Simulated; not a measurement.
## SiPb2 (model cell, started as cuprite), mode at Γ of 57.6i cm⁻¹, pattern of space group no. 160: energy from the parent against largest atomic shift, fitted and tested on a withheld row

System: SiPb2 (model cell, started as cuprite), mode at Γ of 57.6i cm⁻¹, pattern of space group no. 160, 2 Si and 4 Pb in the cell. Cell as run: a = 6.148, b = 6.148, c = 6.148 Å, angles 90.0, 90.0, 90.0°, 6 atoms. From the study “What SiPb2 (model cell, started as cuprite) distorts into”.

Method: DFT PBE, scalar-relativistic, plane waves, PAW. Settings shared by all rows: cutoff 420 eV, 6×6×6 k-mesh, Methfessel-Paxton occupations, smearing width 0.2 eV. Each path keeps the symmetry of its pattern, so a lower phase may lie along a pattern not tried. Spin-orbit coupling is left out, which can matter for the heavy elements here. A phonon run warned that its eigensolver left some bands unconverged in a pass. The starting cell was built on a prototype and not taken from a measurement, so the phase need not exist.

Results; the value marked ? is withheld:

| largest atomic shift (Å) | energy from the parent (meV/atom) |
| --- | --- |
| 0 | 0.00 |
| 0.04 | -0.53 |
| 0.08 | -2.11 |
| 0.14 | -6.40 |
| 0.22 | -15.57 |
| 0.32 | -31.62 |
| 0.45 | -55.85 |
| 0.6 | ? |

**Question.** What energy from the parent should the row at largest atomic shift = 0.6 Å hold? Fit a suitable law to the other rows.

**Law.** Measured from the parent, where it is zero, the energy is expanded in even powers of the amplitude, as for a mode whose two signs are alike. In symbols, E = c2 u² + c4 u⁴ + c6 u⁶, with energy from the parent in meV/atom.

**Fit.** Least squares on 6 rows gives c2 = -330.065, c4 = 145.968 and c6 = 602.459.

```
largest atomic shift (Å)  computed      fit  computed − fit
                    0.04     -0.53   -0.528          -0.002
                    0.08     -2.11   -2.106          -0.004
                    0.14     -6.40   -6.409           0.009
                    0.22    -15.57  -15.565          -0.005
                    0.32    -31.62  -31.621           0.001
                    0.45    -55.85  -55.850           0.000
```

The quadratic term is negative, so the parent is unstable along this mode; the fit's minimum lies at u = 0.595 Å, 71.8 meV/atom down.

**Prediction.** At largest atomic shift = 0.6 Å the law predicts -71.798 meV/atom. The computed value is -80.55 meV/atom, 8.752 below the prediction (12.2 % of it). The row lies beyond the fitted rows, so this is an extrapolation. The miss is 1900 times the rms residual of the fit, 0.004.

So the prediction fails: the law follows the fitted rows but not this one.

Wall times in the study that this comes from, which may hold more runs than are used here (PBE, SiPb2, cutoff 420 eV), all on 8 threads of Arm Neoverse N1, shared host:

| run | atoms | k-mesh | q-mesh | runs | wall time |
| --- | --- | --- | --- | --- | --- |
| SCF | 6 | 4×4×4 | – | 1 | 1.6 s |
| cell relaxation | 6 | 6×6×6 | – | 4 | 6.7 s to 1.8 min each |
| DFPT phonons | 6 | 6×6×6 | – | 1 | 58 s |
| DFPT phonons | 6 | 6×6×6 | 2×2×2 | 1 | 4.6 min |
| SCF | 12 | 6×6×6 | – | 25 | 6.8 to 33 s each |
| cell relaxation | 12 | 6×6×6 | – | 3 | 3.8 to 7 min each |
| SCF | 6 | 6×6×6 | – | 17 | 2.9 to 37 s each |
| cell relaxation | 6 | 6×6×8 | – | 1 | 36 s |
| DFPT phonons | 6 | 6×6×8 | – | 1 | 1.8 min |

[Logs are printed without paths, hosts, clocks, repeated set-up lines and the standing remarks that a program may print on its own settings, such as how far it seeks lower states.]

[Hosts, paths, dates, database ids (printed as entryN), source tags and the programs' standing remarks are cut or masked in the printed files.]
